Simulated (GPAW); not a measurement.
# ZnPPd5 (P4/mmm): the Zn K absorption edge, part 2 of 3

What does one-electron theory with a core hole give for the Zn K edge of ZnPPd5 (P4/mmm)?

GPAW 26.7.0; X-ray absorption from dipole matrix elements to empty bands, plane-wave PAW LDA.

So far. Step 2 (Ground state of the crystal): The mesh shows no gap, so the system is treated as a metal and the core electron is put at the Fermi level (neutral cell). Step 3 (Spectrum without a core hole, Zn atom 6): Main maxima below 30 eV (height): 2.6 eV (0.65), 10.2 eV (1.72) and 13.4 eV (1.37). A K edge sees empty p states on the absorber.

## 5. Spectrum with XCH, Zn atom 6

The holes are 5.5 Å apart. In GPAW the data set carries the hole's charge, so charge=0 means a charged cell and charge=-1 a neutral one. The excited electron is kept in the cell, where it fills the lowest empty states and screens the hole. After the field has converged, empty bands are computed with the density fixed and the dipole matrix elements are summed.

xas.py

```python
import numpy as np
from ase import Atoms
from ase.parallel import parprint, paropen
from gpaw import GPAW, PW, FermiDirac, Mixer, MixerDif, setup_paths
from gpaw.test import gen
setup_paths.insert(0, '.')
gen('Zn', name='fch1s', xcname='LDA', corehole=(1, 0, 1), write_xml=True)
from gpaw.mpi import world
world.barrier()

atoms = Atoms('Pd10Zn2P2',
    cell=[[-3.89126108, 3.89126108, 0],
     [-3.89126108, -3.89126108, 0],
     [3.89126108, 0, 6.82870178]],
    scaled_positions=[[0, 0, 0],
     [0.5, 0.5, 0],
     [0.10377725, 0.10377725, 0.70755449],
     [0.60377724, 0.60377724, 0.70755449],
     [0.89622276, 0.89622276, 0.29244551],
     [0.39622275, 0.39622275, 0.29244551],
     [0.60377724, 0.10377725, 0.70755449],
     [0.10377725, 0.60377724, 0.70755449],
     [0.39622275, 0.89622276, 0.29244551],
     [0.89622276, 0.39622275, 0.29244551],
     [0, 0.5, 0],
     [0.5, 0, 0],
     [0.25, 0.25, 0.5],
     [0.75, 0.75, 0.5]],
    pbc=True)
atoms.calc = calc = GPAW(legacy_gpaw=True, mode=PW(430, force_complex_dtype=True), xc='LDA', setups={10: 'fch1s'},
    kpts={'size': (5, 5, 5), 'gamma': True}, occupations=FermiDirac(0.1),
    charge=-1, mixer=Mixer(0.1, 5, 50), maxiter=150,
    convergence={'density': 0.0001, 'eigenstates': 1e-6}, txt='scf.txt')
energy = atoms.get_potential_energy() + calc.get_reference_energy()
ef = calc.get_fermi_level()
out = dict(energy=energy, fermi=ef, forces=atoms.get_forces().tolist())
parprint(f'all-electron energy {energy:.4f} eV, Fermi level {ef:.4f} eV')
ev = np.array([[calc.get_eigenvalues(k, s) for k in range(len(calc.get_ibz_k_points()))] for s in range(calc.get_number_of_spins())])
out['homo'], out['lumo'], out['counts'] = ev[ev < ef].max(), ev[ev > ef].min(), sorted(set((ev < ef).sum((0, 2)).tolist()))
out['filled'] = (ev[:, 0] < ef).sum(1).tolist()

from ase.units import Ha
from gpaw.xas import dipole_matrix_elements
nb = int(calc.get_number_of_electrons() / 2) + 176
top, nb = nb, nb + 8 + nb // 12
nscf = calc.fixed_density(kpts={'size': (5, 5, 5), 'gamma': True}, nbands=nb,
    convergence={'bands': top, 'eigenstates': 5e-3}, maxiter=60, txt='nscf.txt')
cell = atoms.cell.array
ops = [cell.T @ U.T @ np.linalg.inv(cell.T) for U in nscf.wfs.kd.symmetry.op_scc]
E = np.arange(-6, 34, 0.1)
fwhm = np.interp(E, [4, 25], [1.67, 3.5])
Y, X, zero, highest = 0, 0, 1e9, 1e9
for spin in range(nscf.get_number_of_spins()):
    wfs = nscf.wfs
    mine = wfs.bd.get_slice()  # this rank's bands
    A = dipole_matrix_elements(wfs.setups[10])
    eps = np.zeros((wfs.kd.nibzkpts, nb))
    d = np.zeros((3, A.shape[1], wfs.kd.nibzkpts, nb), complex)
    for kpt in wfs.kpt_u:
        if kpt.s == spin and 10 in kpt.P_ani:
            eps[kpt.k, mine] = kpt.eps_n * Ha
            d[:, :, kpt.k, mine] = (kpt.weight * wfs.nspins / 2) ** 0.5 * np.inner(A, kpt.P_ani[10])
    world.sum(eps)
    world.sum(d)
    T = np.einsum('amkn,bmkn->abkn', d, d.conj()).real
    T = sum(np.einsum('ai,ijkn,bj->abkn', R, T, R) for R in ops) / len(ops)
    empty = eps > ef
    zero, highest = min(zero, eps[empty].min()), min(highest, eps[:, top - 1].min())
    lines = [(eps, T, empty)] if spin == 0 else lines + [(eps, T, empty)]
for eps, T, empty in lines:
    f = np.einsum('aakn->akn', T).reshape(3, -1)
    x = eps.ravel() - zero
    w = np.interp(x, E, fwhm) / 2.35482
    g = np.exp(-0.5 * ((E[:, None] - x) / w) ** 2) / (w * (2 * np.pi) ** 0.5)
    Y = Y + (f * empty.ravel()) @ g.T
    X = X + (f * ~empty.ravel()) @ g.T
out.update(E=E.round(2).tolist(), xas=Y.tolist(), xes=X.tolist(), zero=zero, valid=highest - zero, nk=len(eps), nb=nb)
for i in range(0, len(E), 10):
    parprint(f'{E[i]:7.2f}', *(f'{v:10.3e}' for v in Y[:, i]))
import json
with paropen('out.json', 'w') as f:
    json.dump(out, f)
```

The run is started by

```console
OMP_NUM_THREADS=1 mpirun -n 4 gpaw python xas.py
```

Numbers of over 12 decimals in the logs are rounded to 6 here.

Output:

```text
Input parameters:
  charge: -1
  convergence: {density: 0.0001,
                eigenstates: 1e-06}
  kpts: {gamma: True,
         size: (5, 5, 5)}
  maxiter: 150
  mixer: {backend: pulay,
          beta: 0.1,
          method: separate,
          nmaxold: 5,
          weight: 50}
  mode: {ecut: 430.0,
         force_complex_dtype: True,
         name: pw}
  occupations: {fixmagmom: False,
                name: fermi-dirac,
                width: 0.1}
  setups: {10: fch1s}

Initialize ...

[... PAW data sets ...]

Reference energy: -1477422.121856  # eV

Spin-paired calculation

[... convergence settings ...]
Symmetries present (total): 8
  [... symmetry matrices ...]

125 k-points: 5 x 5 x 5 Monkhorst-Pack grid
27 k-points in the irreducible part of the Brillouin zone
       k-points in crystal coordinates                weights
   0:     0.00000000    0.00000000    0.00000000          1/125
   1:     0.00000000    0.00000000    0.20000000          2/125
   2:     0.00000000    0.00000000    0.40000000          2/125
   3:     0.00000000    0.20000000    0.00000000          4/125
   4:     0.00000000    0.20000000    0.20000000          4/125
   5:     0.00000000    0.20000000    0.40000000          2/125
   6:     0.00000000    0.40000000   -0.20000000          2/125
   7:     0.00000000    0.40000000    0.00000000          4/125
   8:     0.00000000    0.40000000    0.40000000          4/125
   9:     0.20000000    0.00000000    0.00000000          4/125
          ...
  26:     0.40000000    0.40000000    0.40000000          8/125

Wave functions: Plane wave expansion
  Cutoff energy: 430.000 eV
  Number of coefficients (min, max): 4178, 4207
  Pulay-stress correction: 0.000000 eV/Ang^3 (de/decut=0.000000)
  Using FFTW library
  Wavefunction extrapolation:
    Improved wavefunction reuse through dual PAW basis

Occupation numbers: Fermi-Dirac:
  width: 0.1000  # eV

Eigensolver
   Davidson(niter=2)

Densities:
  Coarse grid: 40*40*40 grid
  Fine grid: 80*80*80 grid
  Total Charge: 0.000000

Density mixing:
  Method: separate
  Backend: pulay
  Linear mixing parameter: 0.1
  old densities: 5
  Width of damping distribution: 1.1
  Damping of long wavelength oscillations: 50

[... Hamiltonian set-up ...]
Number of atoms: 14
Number of atomic orbitals: 146
Number of bands in calculation: 121
Number of valence electrons: 195
Bands to converge: occupied

... initialized

Initializing position-dependent things.

Density initialized from atomic densities
Creating initial wave functions:
  121 bands from LCAO basis set

                        Pd
                  Pd        Pd
                      Pd
             PPd       P

        Pd        Pd
            Pd     Zn
             Pd        Pd
                 Zn

Atomic positions and initial magnetic moments

Positions:
   0 Pd     0.000000    0.000000    0.000000    ( 0.0000,  0.0000,  0.0000)
   1 Pd    -3.891261    0.000000    0.000000    ( 0.0000,  0.0000,  0.0000)
   2 Pd     1.945631   -0.000000    4.831679    ( 0.0000,  0.0000,  0.0000)
   3 Pd    -1.945631   -0.000000    4.831679    ( 0.0000,  0.0000,  0.0000)
   4 Pd    -5.836892   -0.000000    1.997023    ( 0.0000,  0.0000,  0.0000)
   5 Pd    -1.945631   -0.000000    1.997023    ( 0.0000,  0.0000,  0.0000)
   6 Pd     0.000000    1.945631    4.831679    ( 0.0000,  0.0000,  0.0000)
[...]
11 Zn    -1.945631    1.945631    0.000000    ( 0.0000,  0.0000,  0.0000)
  12 P      0.000000    0.000000    3.414351    ( 0.0000,  0.0000,  0.0000)
  13 P     -3.891261    0.000000    3.414351    ( 0.0000,  0.0000,  0.0000)

Unit cell:
           periodic     x           y           z      points  spacing
  1. axis:    yes   -3.891261    3.891261    0.000000    40     0.1276
  2. axis:    yes   -3.891261   -3.891261    0.000000    40     0.1276
  3. axis:    yes    3.891261    0.000000    6.828702    40     0.1707

  Lengths:   5.503074   5.503074   7.859585
  Angles:  110.492625 110.492625  90.000000

Effective grid spacing dv^(1/3) = 0.1478

iter:   1  -105.124708
iter:   2   -92.934465   -0.54  -1.16
iter:   3   -84.558710   -0.36  -1.27
iter:   4   -83.905279   -2.22  -1.79
iter:   5   -84.161883   -1.63  -1.76
iter:   6   -83.522078   -1.50  -1.86
iter:   7   -83.403650   -3.20  -2.34
iter:   8   -83.370377   -2.83  -2.60
iter:   9   -83.366149c  -4.26  -3.30
iter:  10   -83.364972c  -4.56  -3.38
iter:  11   -83.364441c  -4.45  -3.48
iter:  12   -83.364520c  -5.19  -3.69
iter:  13   -83.364456c  -5.60  -3.88
iter:  14   -83.364452c  -6.13c -3.93
iter:  15   -83.364406c  -6.48c -4.05c

Converged after 15 iterations.

Dipole moment: (0.000001, 0.000000, -0.000000) |e|*Ang

Energy contributions relative to reference atoms: (reference = -1477422.121856)

Kinetic:         -8.498178
Potential:      -31.824353
External:        +0.000000
XC:             -41.185884
Entropy (-ST):   -0.117542
Local:           -1.797220
SIC:             +0.000000
--------------------------
Free energy:    -83.423178
Extrapolated:   -83.364406

Showing only first 2 kpts
 Kpt  Band  Eigenvalues  Occupancy
  0    95      8.86411    1.59059
  0    96      8.97270    1.13481
  0    97      8.97270    1.13481
  0    98      9.43192    0.02623

  1    95      8.86380    1.59162
  1    96      9.30765    0.08803
  1    97      9.30765    0.08803
[...]
Fermi level: 8.99983

No gap
No difference between direct/indirect transitions

Forces in eV/Ang:
  0 Pd    0.00000   -0.00000    0.00000
  1 Pd    0.00000   -0.00000    0.00000
  2 Pd   -0.00000   -0.03335    0.05267
  3 Pd    0.00000    0.03335    0.05267
  4 Pd    0.00000    0.03335   -0.05267
  5 Pd   -0.00000   -0.03335   -0.05267
  6 Pd   -0.03335   -0.00000    0.05267
[...]
11 Zn   -0.00000    0.00000    0.00000
 12 P     0.00000    0.00000    0.00000
 13 P     0.00000    0.00000   -0.00000
Scalar-relativistic atomic LDA calculation for Zn (Zinc, Z=30)
Core hole in 1s state (1s occupation: 1.0)
600 radial gridpoints.
|------------------------------------------------|
|------------------------------------------------|
[... the atom generator's iteration count ...]

Energy contributions:
-------------------------
Kinetic:    +1455.313461
XC:           -60.592874
Potential:  -2831.921453
-------------------------
Total:      -1437.200866

state      eigenvalue         ekin         rmax
-----------------------------------------------
1s^1.0 :  -362.370562   457.247084        0.033
2s^2.0 :   -45.586324    89.692358        0.186
2p^6.0 :   -40.551796    88.902557        0.147
3s^2.0 :    -5.578362    20.178333        0.572
3p^6.0 :    -3.921210    18.278078        0.568
3d^10.0:    -1.035193    13.091422        0.530
4s^2.0 :    -0.603317     2.163486        1.866
4p^0.0 :    -0.343743     1.345124        2.300
-----------------------------------------------
(units: Bohr and Hartree)

Generating PAW setup
Kinetic energy of the core from tauc = 1332.765430293097
Cutoffs:
rc(s)=2.430
rc(p)=2.400
rc(d)=2.230
rc(vbar)=2.260
rc(comp)=2.200
rc(nct)=2.430

Kinetic energy of the core states: 1320.072273
Charge: 1.0
Core electrons: 17.0
Valence electrons: 12.0
Pseudo-core charge: 0.063801
Shape function alpha=2.066
Pseudo-electron charge 3.436182
state    eigenvalue         norm
--------------------------------
4s(2) :    -0.603317     1.206269
*s    :     0.396683
4p(0) :    -0.343743     1.021921
*p    :     0.656257
3d(10):    -1.035193     0.095984
*d    :    -0.035193
--------------------------------

Diagonalizing with gridspacing h=0.050

state   all-electron     PAW
-------------------------------
4s:      -0.603317    -0.603615
4p:      -0.343743    -0.343956
3d:      -1.035193    -1.035651
*f:                   -0.018332
-------------------------------
<dir> UserWarning: Initial realspace grid (27,27,40) inconsistent with symmetries.
  warnings.warn(
<dir> UserWarning: Using symmetrized grid: (40,40,40).

  warnings.warn('Using symmetrized grid: ({},{},{}).\n'.format(*N_c))
<dir> UserWarning: Initial realspace grid (27,27,40) inconsistent with symmetries.
  warnings.warn(
<dir> UserWarning: Using symmetrized grid: (40,40,40).

  warnings.warn('Using symmetrized grid: ({},{},{}).\n'.format(*N_c))
<dir> UserWarning: Initial realspace grid (27,27,40) inconsistent with symmetries.
  warnings.warn(
<dir> UserWarning: Using symmetrized grid: (40,40,40).

  warnings.warn('Using symmetrized grid: ({},{},{}).\n'.format(*N_c))
<dir> UserWarning: Initial realspace grid (27,27,40) inconsistent with symmetries.
  warnings.warn(
<dir> UserWarning: Using symmetrized grid: (40,40,40).

  warnings.warn('Using symmetrized grid: ({},{},{}).\n'.format(*N_c))
all-electron energy -1477505.4863 eV, Fermi level 8.9998 eV
[...]
31.00  1.913e-07  1.913e-07  1.963e-07
  32.00  2.036e-07  2.036e-07  1.838e-07
  33.00  2.081e-07  2.081e-07  1.666e-07
```

Wall time 5.2 min (4 MPI ranks of Intel Xeon Platinum 8488C (Sapphire Rapids), shared host); peak memory 0.75 GiB; 21 min of CPU time.

The Zn K spectrum, Zn atom 6, excited-electron core hole (neutral cell) (energy from the lowest empty level; intensity scaled to a mean of 1 over the first 20 eV; polarised curves are means over the symmetry-equivalent atoms):

| E (eV) | isotropic | ε ⊥ c | ε ∥ c |
| --- | --- | --- | --- |
| -2.0 | 0.00 | 0.00 | 0.00 |
| -1.4 | 0.00 | 0.01 | 0.00 |
| -0.8 | 0.03 | 0.04 | 0.02 |
| -0.2 | 0.13 | 0.15 | 0.10 |
| 0.4 | 0.36 | 0.38 | 0.33 |
| 1.0 | 0.65 | 0.63 | 0.68 |
| 1.6 | 0.81 | 0.75 | 0.93 |
| 2.2 | 0.83 | 0.79 | 0.90 |
| 2.8 | 0.80 | 0.84 | 0.71 |
| 3.4 | 0.76 | 0.87 | 0.54 |
| 4.0 | 0.76 | 0.90 | 0.48 |
| 4.6 | 0.77 | 0.91 | 0.51 |
| 5.2 | 0.76 | 0.87 | 0.54 |
| 5.8 | 0.76 | 0.82 | 0.63 |
| 6.4 | 0.81 | 0.76 | 0.91 |
| 7.0 | 0.99 | 0.77 | 1.41 |
| 7.6 | 1.33 | 0.99 | 2.01 |
| 8.2 | 1.70 | 1.37 | 2.35 |
| 8.8 | 1.88 | 1.71 | 2.22 |
| 9.4 | 1.80 | 1.81 | 1.79 |
| 10.0 | 1.57 | 1.67 | 1.36 |
| 10.6 | 1.33 | 1.47 | 1.06 |
| 11.2 | 1.18 | 1.32 | 0.89 |
| 11.8 | 1.11 | 1.25 | 0.82 |
| 12.4 | 1.10 | 1.22 | 0.87 |
| 13.0 | 1.11 | 1.17 | 1.00 |
| 13.6 | 1.11 | 1.10 | 1.14 |
| 14.2 | 1.10 | 1.04 | 1.21 |
| 14.8 | 1.06 | 1.00 | 1.19 |
| 15.4 | 1.00 | 0.95 | 1.10 |
| 16.0 | 0.93 | 0.90 | 0.99 |
| 16.6 | 0.86 | 0.85 | 0.88 |
| 17.2 | 0.81 | 0.81 | 0.79 |
| 17.8 | 0.77 | 0.79 | 0.73 |
| 18.4 | 0.75 | 0.78 | 0.70 |
| 19.0 | 0.74 | 0.78 | 0.66 |
| 19.6 | 0.72 | 0.78 | 0.61 |
| 20.2 | 0.70 | 0.77 | 0.55 |
| 20.8 | 0.66 | 0.75 | 0.49 |
| 21.4 | 0.62 | 0.71 | 0.45 |
| 22.0 | 0.60 | 0.67 | 0.45 |
| 22.6 | 0.59 | 0.64 | 0.49 |
| 23.2 | 0.60 | 0.63 | 0.54 |
| 23.8 | 0.62 | 0.63 | 0.62 |
| 24.4 | 0.66 | 0.64 | 0.71 |
| 25.0 | 0.71 | 0.66 | 0.82 |
| 25.6 | 0.78 | 0.69 | 0.95 |
| 26.2 | 0.85 | 0.74 | 1.08 |
| 26.8 | 0.93 | 0.79 | 1.21 |
| 27.4 | 1.00 | 0.85 | 1.31 |
| 28.0 | 1.06 | 0.91 | 1.35 |
| 28.6 | 1.10 | 0.97 | 1.35 |
| 29.2 | 1.11 | 1.01 | 1.32 |
| 29.8 | 1.13 | 1.06 | 1.27 |
| 30.4 | 1.14 | 1.10 | 1.23 |
| 31.0 | 1.16 | 1.15 | 1.18 |
| 31.6 | 1.18 | 1.20 | 1.14 |

Main maxima below 30 eV (height): 2.0 eV (0.83) and 9.0 eV (1.88). 

The total-energy difference is 9671.12 eV. One term is added: -30.82 eV, since the hole is spin-paired here and a spin-polarised one costs that much less in the free atom (computed apart). The photon energy is then 9640.30 eV. The tabulated edge of the element is 9659 eV. The functional leaves an error in such absolute values: in the free atom LDA prices this hole 19.1 eV below PBE (computed apart), and PBE is itself good to a few eV.

## 6. Spectrum with FCH, Zn atom 6

The holes are 5.5 Å apart. In GPAW the data set carries the hole's charge, so charge=0 means a charged cell and charge=-1 a neutral one. The excited electron is left out and a uniform background balances the charge. After the field has converged, empty bands are computed with the density fixed and the dipole matrix elements are summed.

Changed against the first core-hole run: core hole to FCH.

xas.py, as its differences from that of step 5:

```diff
@@ -31,3 +31,3 @@
     kpts={'size': (5, 5, 5), 'gamma': True}, occupations=FermiDirac(0.1),
-    charge=-1, mixer=Mixer(0.1, 5, 50), maxiter=150,
+    charge=0, mixer=Mixer(0.1, 5, 50), maxiter=150,
     convergence={'density': 0.0001, 'eigenstates': 1e-6}, txt='scf.txt')
```

Output:

```text
Input parameters:
  convergence: {density: 0.0001,
                eigenstates: 1e-06}
  kpts: {gamma: True,
         size: (5, 5, 5)}
  maxiter: 150
  mixer: {backend: pulay,
          beta: 0.1,
          method: separate,
          nmaxold: 5,
          weight: 50}
  mode: {ecut: 430.0,
         force_complex_dtype: True,
         name: pw}
  occupations: {fixmagmom: False,
                name: fermi-dirac,
[...]
warnings.warn('Using symmetrized grid: ({},{},{}).\n'.format(*N_c))
<dir> UserWarning: Initial realspace grid (27,27,40) inconsistent with symmetries.
  warnings.warn(
<dir> UserWarning: Using symmetrized grid: (40,40,40).

  warnings.warn('Using symmetrized grid: ({},{},{}).\n'.format(*N_c))
all-electron energy -1477514.3148 eV, Fermi level 8.7408 eV
[...]
32.00  2.009e-07  2.009e-07  1.878e-07
  33.00  2.083e-07  2.083e-07  1.725e-07
[key lines of the parts left out:]
Converged after 14 iterations.
Dipole moment: (0.000001, 0.000000, -0.000000) |e|*Ang
Free energy:    -92.286361
Fermi level: 8.74080
```

Elapsed: 5.2 min, on 4 MPI ranks; peak memory 0.75 GiB.

```csv
E (eV),first run,this run
-2.0,0.00,0.00
-1.0,0.02,0.02
0.0,0.20,0.16
1.0,0.65,0.56
2.0,0.83,0.83
3.0,0.78,0.80
4.0,0.76,0.76
5.0,0.77,0.77
6.0,0.77,0.76
7.0,0.99,0.89
8.0,1.58,1.42
9.0,1.88,1.87
10.0,1.57,1.68
11.0,1.22,1.30
12.0,1.10,1.12
13.0,1.11,1.11
14.0,1.10,1.12
15.0,1.04,1.07
16.0,0.93,0.97
17.0,0.82,0.85
18.0,0.77,0.78
19.0,0.74,0.75
20.0,0.71,0.72
21.0,0.65,0.67
22.0,0.60,0.61
23.0,0.60,0.59
24.0,0.64,0.62
25.0,0.71,0.69
26.0,0.83,0.80
27.0,0.96,0.93
28.0,1.06,1.04
29.0,1.11,1.11
30.0,1.13,1.13
31.0,1.16,1.16
32.0,1.19,1.19
```

Against the first run the r.m.s. difference is 5 %. The highest intensity below 24 eV goes from 9.0 eV (1.88) to 9.2 eV (1.88).

The photon energy of the zero moves by -0.06 eV.

## 7. Reference energy of the cell

The cell and mesh change for the next run, so it gets a reference energy of its own.

scf.py

```python
import numpy as np
from ase import Atoms
from ase.parallel import parprint, paropen
from gpaw import GPAW, PW, FermiDirac, Mixer, MixerDif, setup_paths
from gpaw.test import gen
setup_paths.insert(0, '.')
gen('Zn', name='nch1s', xcname='LDA', corehole=(1, 0, 0), write_xml=True)
from gpaw.mpi import world
world.barrier()

atoms = Atoms('Pd5ZnP',
    cell=[[3.89126108, 0, 0],
     [0, 3.89126108, 0],
     [0, 0, 6.82870178]],
    scaled_positions=[[0, 0, 0],
     [0.5, 0, 0.70755449],
     [0.5, 0, 0.29244551],
     [0, 0.5, 0.70755449],
     [0, 0.5, 0.29244551],
     [0.5, 0.5, 0],
     [0, 0, 0.5]],
    pbc=True)
atoms.calc = calc = GPAW(legacy_gpaw=True, mode=PW(430, force_complex_dtype=True), xc='LDA', setups={5: 'nch1s'},
    kpts={'size': (6, 6, 4), 'gamma': True}, occupations=FermiDirac(0.1),
    charge=0, mixer=Mixer(0.1, 5, 50), maxiter=150,
    convergence={'density': 0.0001, 'eigenstates': 1e-6}, txt='scf.txt')
energy = atoms.get_potential_energy() + calc.get_reference_energy()
ef = calc.get_fermi_level()
out = dict(energy=energy, fermi=ef, forces=atoms.get_forces().tolist())
parprint(f'all-electron energy {energy:.4f} eV, Fermi level {ef:.4f} eV')
ev = np.array([[calc.get_eigenvalues(k, s) for k in range(len(calc.get_ibz_k_points()))] for s in range(calc.get_number_of_spins())])
out['homo'], out['lumo'], out['counts'] = ev[ev < ef].max(), ev[ev > ef].min(), sorted(set((ev < ef).sum((0, 2)).tolist()))
out['filled'] = (ev[:, 0] < ef).sum(1).tolist()
import json
with paropen('out.json', 'w') as f:
    json.dump(out, f)
```

The run is started by

```console
OMP_NUM_THREADS=1 mpirun -n 4 gpaw python scf.py
```

Output:

```text
Input parameters:
  convergence: {density: 0.0001,
                eigenstates: 1e-06}
  kpts: {gamma: True,
         size: (6, 6, 4)}
  maxiter: 150
  mixer: {backend: pulay,
          beta: 0.1,
          method: separate,
          nmaxold: 5,
          weight: 50}
  mode: {ecut: 430.0,
         force_complex_dtype: True,
         name: pw}
  occupations: {fixmagmom: False,
                name: fermi-dirac,
[...]
*s    :     0.771506
4p(0) :    -0.045217     1.008310
*p    :     0.954783
3d(10):    -0.383140     0.154691
*d    :     0.616860
--------------------------------

Diagonalizing with gridspacing h=0.050

state   all-electron     PAW
-------------------------------
4s:      -0.228494    -0.228671
4p:      -0.045217    -0.045275
3d:      -0.383140    -0.383726
*f:                    0.072913
-------------------------------
all-electron energy -743588.2916 eV, Fermi level 8.7563 eV
[key lines of the parts left out:]
Converged after 14 iterations.
Dipole moment: (0.000000, -0.000000, -0.000000) |e|*Ang
Free energy:    -37.437150
Fermi level: 8.75635
```

The job ended after 21 s (4 MPI ranks; peak memory 0.23 GiB; 83 s of CPU time).

(Part 2 of 3 ends here.)

[Banner, clock and machine lines of the logs are left out without a mark of their own.]

[Logs are printed without paths, hosts, clocks, repeated set-up lines and the standing remarks that a program may print on its own settings, such as how far it seeks lower states.]

[Hosts, paths, dates, database ids (printed as entryN), source tags and the programs' standing remarks are cut or masked in the printed files.]

[Lists of maxima count a maximum above −3 eV only where it reaches 4 % of the highest in the window and stands out from its surroundings by 2 % of it (1.5 % where it reaches 55 %); shoulders and weaker maxima are passed over, and of the rest the first, up to two pre-edge ones and the few strongest are named.]
